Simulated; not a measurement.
# Squeezing and shearing random alloy of the zinc-blende GaP-InP line, x = 0.25 (64 atoms)

How stiff is random alloy of the zinc-blende GaP-InP line, x = 0.25 (64 atoms), and how do its levels respond to strain?

Program: an electronic-structure code. Level of theory: Kohn-Sham DFT, PBE, PAW (set soft_2), plane waves. Results are calculated unless marked as measured.

### 1. The starting structure

The cell holds 64 atoms: 24 Ga, 32 P and 8 In. Cell: a = 11.245 Å, b = 11.245 Å, c = 11.245 Å, α = 90.0°, β = 90.0°, γ = 90.0°. It derives from GaP (zinc-blende GaP-InP) and InP, repeated 2×2×2. Zinc-blende GaP-InP: 64 atoms, 8 of 32 Ga sites given to In at random, cell and internal coordinates interpolated linearly between the end members (Vegard's rule); not relaxed, displaced by a Gaussian of 0.02 Å. Lattice constants are starting values near those of PBE.

What the set-up can't give: The Brillouin zone is sampled at Γ only.

### 2. Single point at the start

The forces at the start show how far the geometry lies from a minimum of this functional.

File input.yaml:

```yaml
crystal:
  lattice:
    - [11.245, 0.0, 0.0]
    - [0.0, 11.245, 0.0]
    - [0.0, 0.0, 11.245]
  atoms:
    - { symbol: Ga, position: [0.00289, 0.99891, 0.99906] }
    - { symbol: P, position: [0.12309, 0.12654, 0.12091] }
    - { symbol: Ga, position: [0.0031, 0.24865, 0.25057] }
    - { symbol: P, position: [0.12456, 0.3776, 0.37134] }
    - { symbol: Ga, position: [0.24943, 0.99932, 0.25202] }
    - { symbol: P, position: [0.37304, 0.12469, 0.37344] }
    - { symbol: Ga, position: [0.25008, 0.25104, 0.99804] }
    - { symbol: P, position: [0.37704, 0.3766, 0.12589] }
    - { symbol: In, position: [0.0016, 0.99878, 0.49978] }
    - { symbol: P, position: [0.12334, 0.12452, 0.62594] }
    - { symbol: Ga, position: [0.99877, 0.24929, 0.74878] }
    - { symbol: P, position: [0.1235, 0.37381, 0.87498] }
    - { symbol: Ga, position: [0.24801, 0.00042, 0.75295] }
    - { symbol: P, position: [0.37632, 0.12466, 0.87342] }
    - { symbol: Ga, position: [0.24867, 0.25301, 0.50009] }
    - { symbol: P, position: [0.37387, 0.37534, 0.62874] }
    - { symbol: Ga, position: [0.00021, 0.5011, 0.00053] }
    - { symbol: P, position: [0.12437, 0.62297, 0.12438] }
    - { symbol: In, position: [0.99963, 0.75104, 0.25149] }
    - { symbol: P, position: [0.12666, 0.87551, 0.37657] }
    - { symbol: Ga, position: [0.24866, 0.50223, 0.25091] }
    - { symbol: P, position: [0.37447, 0.62587, 0.37487] }
    - { symbol: Ga, position: [0.25201, 0.7527, 0.00389] }
    - { symbol: P, position: [0.37252, 0.87243, 0.1241] }
    - { symbol: In, position: [0.00028, 0.50156, 0.50056] }
    - { symbol: P, position: [0.1214, 0.62446, 0.62647] }
    - { symbol: In, position: [0.00041, 0.75136, 0.7496] }
    - { symbol: P, position: [0.12464, 0.87533, 0.87573] }
    - { symbol: Ga, position: [0.25035, 0.50021, 0.74881] }
    - { symbol: P, position: [0.37567, 0.62522, 0.87701] }
    - { symbol: In, position: [0.25213, 0.75033, 0.49933] }
    - { symbol: P, position: [0.37386, 0.87575, 0.62514] }
    - { symbol: Ga, position: [0.49939, 8.0e-05, 0.9989] }
    - { symbol: P, position: [0.62624, 0.1242, 0.12718] }
    - { symbol: Ga, position: [0.50072, 0.25106, 0.24805] }
    - { symbol: P, position: [0.6253, 0.37632, 0.3733] }
    - { symbol: Ga, position: [0.74953, 6.0e-05, 0.24756] }
    - { symbol: P, position: [0.87556, 0.1265, 0.37347] }
    - { symbol: Ga, position: [0.75062, 0.24767, 0.99993] }
    - { symbol: P, position: [0.87213, 0.37699, 0.12573] }
    - { symbol: Ga, position: [0.49996, 0.99862, 0.50227] }
    - { symbol: P, position: [0.6285, 0.1217, 0.6272] }
    - { symbol: Ga, position: [0.50289, 0.2506, 0.74787] }
    - { symbol: P, position: [0.62654, 0.37468, 0.87393] }
    - { symbol: Ga, position: [0.74781, 0.00098, 0.75141] }
    - { symbol: P, position: [0.87389, 0.12593, 0.87296] }
    - { symbol: Ga, position: [0.75143, 0.25008, 0.49967] }
    - { symbol: P, position: [0.87482, 0.37655, 0.62633] }
    - { symbol: Ga, position: [0.50094, 0.50024, 0.00014] }
    - { symbol: P, position: [0.6261, 0.62541, 0.12621] }
    - { symbol: Ga, position: [0.49945, 0.74567, 0.25185] }
    - { symbol: P, position: [0.62889, 0.87578, 0.37482] }
    - { symbol: In, position: [0.74976, 0.49979, 0.25003] }
    - { symbol: P, position: [0.873, 0.62408, 0.37323] }
    - { symbol: Ga, position: [0.75044, 0.74947, 0.00088] }
    - { symbol: P, position: [0.87469, 0.87675, 0.12538] }
    - { symbol: In, position: [0.5039, 0.49663, 0.49885] }
    - { symbol: P, position: [0.6266, 0.6295, 0.62456] }
    - { symbol: In, position: [0.50008, 0.7496, 0.75237] }
    - { symbol: P, position: [0.62449, 0.87621, 0.87443] }
    - { symbol: Ga, position: [0.74774, 0.50056, 0.75089] }
    - { symbol: P, position: [0.8773, 0.6248, 0.8739] }
    - { symbol: Ga, position: [0.751, 0.75043, 0.5005] }
    - { symbol: P, position: [0.87487, 0.87706, 0.62566] }
kpoints:
  mp_grid: { grid: [1, 1, 1] }
hamiltonian:
  xc: pbe
scf:
  occupations: { method: fixed }
output:
  forces: true
```

Run with:

```sh
$ dft run input.yaml --threads 4 --pin off --max-ram 8192MiB --backend cpu --events-out ev --progress --plain --runs-dir out
```

Numbers of over 12 decimals in the logs are rounded to 6 here.

What it wrote:

```text
[...]
Pseudopotentials: kind: paw
Pseudopotential: Ga, paw, valence charge 13, recommended cutoff 420 eV (normal), Ga.paw
Pseudopotential: P, paw, valence charge 5, recommended cutoff 420 eV (normal), P.paw
Pseudopotential: In, paw, valence charge 13, recommended cutoff 420 eV (normal), In.paw
[... 5 lines on functional and potentials left out ...]
Crystal: 64 atoms, lattice volume = 1421.931 Å³
Basis set: ecut = 420 eV, 27825 PW (Γ), exchange–correlation on 160×160×160 points (8 copies of the dense FFT grid, shifted against one another)
Bands: 352, of which v1, the nominal top of the filled ones, is band 288 counted from 1 (287 counted from 0)
Symmetry: 1 space group operations
Space group: P1 (ITA 1), of the structure as read, at distance tolerance 1.1e-4 Å
k-points: 1
[... 7 lines on functional and potentials left out ...]
Initial density: superposition of atomic densities (neutral atoms: chi_scale 0, normalization atom), corrected by the library's trained network
Initial wavefunctions: pseudopotential atomic-orbital guess
[...]
SCF iter   1: F=—  HF=-159772.981678 eV  |F-HF|=—  |Δ(HF+E_count)|=         —  Δρ=1.51e-3  dr2=3.12e-2  ethr=1.77e-3  ⟨swp⟩=6.0  Hψ=1170  notcnv=0  defer=61
preconditioner: auto → Resta (q_TF=auto, 2.347 Å⁻¹)  ε∞=4.0  [insulator: Δε(μ)=1.077 eV  Ē_g=13.725 eV  n_scr=304 (ndim 8)  ℏωp=23.6 eV  f_vac=0.019  ε∞_Penn≈4.0]
[...]
SCF iter   7: F=—  HF=-159772.934404 eV  |F-HF|=—  |Δ(HF+E_count)|=   1.74e-6  Δρ=3.61e-6  dr2=4.28e-7  ethr=3.97e-10  ⟨swp⟩=3.0  Hψ=585  notcnv=0  defer=62
SCF iter   8: F=-159772.934404 eV  HF=-159772.934404 eV  |F-HF|=7.70e-8  |Δ(HF+E_count)|=   6.44e-8  Δρ=2.19e-6  dr2=4.94e-8  ethr=1.74e-11  ⟨swp⟩=5.0  Hψ=1277  notcnv=0
SCF 1 converged in 8 iterations: F = -159772.934404 eV  dr2 = 4.94e-8
[...]
SCF converged after 8 iterations
Free energy (F): -159772.934404 eV
Harris-Foulkes:  -159772.934404 eV  (|F-HF|=7.70e-8)
Internal energy: -159772.934404 eV  (E = F + TS)
E sigma→0 (E₀):  -159772.934404 eV
Fermi energy:    6.729145 eV
--- Per-component energies (eV) ---
[...]
Σ components = -159772.934404   (vs F -159772.934404, Δ=0.00e0)
--- Forces (eV/Å), atoms counted from 1 ---
  atom   1  Ga    -0.44898708     0.22828340    -0.04183495
  atom   2  P      0.36255780    -0.18624644     0.38471259
  atom   3  Ga    -0.37938124     0.18765461    -0.34773169
  atom   4  P      0.87041149    -0.93380930    -0.42636623
[...]
atom  64  P     -1.78233138    -0.10769577     0.00845234
  max |Σ_I F_I| component: 2.49e-6 eV/Å
```

Wall time 10 s (4 threads of Arm Neoverse V2, shared host); peak memory 1.7 GiB; 38 s of CPU time.

Reading the cycles: dr2 is the Hartree energy of the density residual (eV), the measure of convergence; HF is the Harris–Foulkes estimate of the energy, which meets the free energy F at convergence.

The r.m.s. force at the start is 0.57 eV/Å.

### 3. Cell and atoms relaxed

The cell is relaxed with the atoms, since the starting lattice needn't suit this functional.

File input.yaml:

```yaml
crystal:
  lattice:
    - [11.245, 0.0, 0.0]
    - [0.0, 11.245, 0.0]
    - [0.0, 0.0, 11.245]
  atoms:
    [... the 64 atom lines of step 2 ...]
kpoints:
  mp_grid: { grid: [1, 1, 1] }
hamiltonian:
  xc: pbe
scf:
  occupations: { method: fixed }
output:
  forces: true
relax:
  f_tol: 0.05
  max_steps: 150
  cell: {}
```

What it wrote:

```text
[...]
Crystal: 64 atoms, lattice volume = 1421.931 Å³
Basis set: ecut = 420 eV, 27825 PW (Γ), exchange–correlation on 160×160×160 points (8 copies of the dense FFT grid, shifted against one another)
Bands: 352, of which v1, the nominal top of the filled ones, is band 288 counted from 1 (287 counted from 0)
Symmetry: 1 space group operations
[...]
k-points: 1
[...]
SCF iter   1: F=—  HF=-159772.981678 eV  |F-HF|=—  |Δ(HF+E_count)|=         —  Δρ=1.51e-3  dr2=3.12e-2  ethr=1.77e-3  ⟨swp⟩=6.0  Hψ=1170  notcnv=0  defer=61
[...]
SCF iter   7: F=—  HF=-159772.934404 eV  |F-HF|=—  |Δ(HF+E_count)|=   1.74e-6  Δρ=3.61e-6  dr2=4.27e-7  ethr=3.97e-10  ⟨swp⟩=3.0  Hψ=586  notcnv=0  defer=62
SCF iter   8: F=-159772.934404 eV  HF=-159772.934404 eV  |F-HF|=7.68e-8  |Δ(HF+E_count)|=   6.47e-8  Δρ=2.19e-6  dr2=4.94e-8  ethr=1.74e-11  ⟨swp⟩=5.0  Hψ=1277  notcnv=0
SCF 1 converged in 8 iterations: F = -159772.934404 eV  dr2 = 4.94e-8
[...]
relax step   1: F+E_penalty+E_count = -159772.93440425 eV  Δ(F+E_penalty+E_count) = +0.000e0 eV  max|allowed force component| = 2.304e0 eV/Å  Δτ_max = 0.0000 Å  P = +1.051 GPa  Ω = 1421.931 Å³  (8 SCF iters, dr2 threshold 1.00e-7 eV, accepted)
[...]
relax step   2: F+E_penalty+E_count = -159775.71660507 eV  Δ(F+E_penalty+E_count) = -2.782e0 eV  max|allowed force component| = 2.684e-1 eV/Å  Δτ_max = 0.1957 Å  P = -0.651 GPa  Ω = 1437.577 Å³  energy of the carried Pulay correction = -3.654e-3 eV  (7 SCF iters, dr2 threshold 6.40e-6 eV, accepted)
[...]
relax step   3: F+E_penalty+E_count = -159775.80871516 eV  Δ(F+E_penalty+E_count) = -9.211e-2 eV  max|allowed force component| = 4.062e-2 eV/Å  Δτ_max = 0.0457 Å  P = +0.006 GPa  Ω = 1424.377 Å³  energy of the carried Pulay correction = -5.740e-4 eV  (6 SCF iters, dr2 threshold 4.50e-6 eV, accepted)
[...]
relax step   4: F+E_penalty+E_count = -159775.80871511 eV  Δ(F+E_penalty+E_count) = +4.802e-8 eV  max|allowed force component| = 4.063e-2 eV/Å  Δτ_max = 0.0000 Å  P = +0.006 GPa  Ω = 1424.377 Å³  stress off target by 3.74e-2 GPa  SCF on the basis re-selected at this cell (its energy is not comparable with the rows above)  (6 SCF iters)
basis re-selected at this cell: Δ(F+E_penalty+E_count) = +4.802e-8 eV, ΔP = +0.000 GPa vs the last step (what re-selecting the basis moved, of the pressure what is left beyond the Pulay correction that the steps carried, after the strain that the cell walked since its last selection, [...]
SCF converged after 6 iterations
Free energy (F): -159775.808715 eV
[...]
Internal energy: -159775.808715 eV  (E = F + TS)
E sigma→0 (E₀):  -159775.808715 eV
Fermi energy:    6.683971 eV
[...]
Σ components = -159775.808715   (vs F -159775.808715, Δ=0.00e0)
--- Forces (eV/Å), atoms counted from 1 ---
  atom   1  Ga     0.00475003     0.00254966    -0.00729742
  atom   2  P     -0.00803226    -0.00438238     0.00941866
  atom   3  Ga     0.01703864     0.00085942    -0.00320550
  atom   4  P     -0.00684183     0.00370789    -0.00884591
[...]
atom  64  P      0.00488242    -0.01845230    -0.00513242
  max |Σ_I F_I| component: 6.16e-7 eV/Å
--- Stress (GPa, compression-positive) ---
        0.001085      -0.005846       0.010323
       -0.005846       0.003213       0.027589
        0.010323       0.027589       0.014324
  P = ⅓ Tr σ = 0.0062 GPa (0.062 kbar)
--- Relaxed structure (3 steps of the walk, 3 accepted, 1 SCFs on fresh bases) ---
  F+E_penalty+E_count = -159775.80871511 eV   max|allowed force component| = 4.063e-2 eV/Å   (the final SCF, on the basis selected at the relaxed cell)
  cell:  # Å, volume = 1424.3769 Å³
    - [11.248507, 0.000959993, -0.0036275]
    - [0.000959993, 11.257015, -0.0044362]
    - [-0.0036275, -0.0044362, 11.248819]
  atoms:
    - { symbol: Ga, position: [0.000678358, 1.004109, 0.999755] }
    - { symbol: P, position: [0.126873, 0.125393, 0.123263] }
    - { symbol: Ga, position: [0.00267, 0.247906, 0.245504] }
    - { symbol: P, position: [0.132750, 0.367349, 0.367022] }
[...]
- { symbol: P, position: [0.861846, 0.877838, 0.627086] }
```

Run time: 40 s. Hardware: 4 threads; peak memory 1.7 GiB; 2.6 min of CPU time.

The relaxation converged after 3 steps, with a largest force component of 0.041 eV/Å.

(Part 1 of 3 ends here.)

[Logs are printed without paths, hosts, clocks, repeated set-up lines and the standing remarks that a program may print on its own settings, such as how far it seeks lower states.]

[Hosts, paths, dates, database ids (printed as entryN), source tags and the programs' standing remarks are cut or masked in the printed files.]
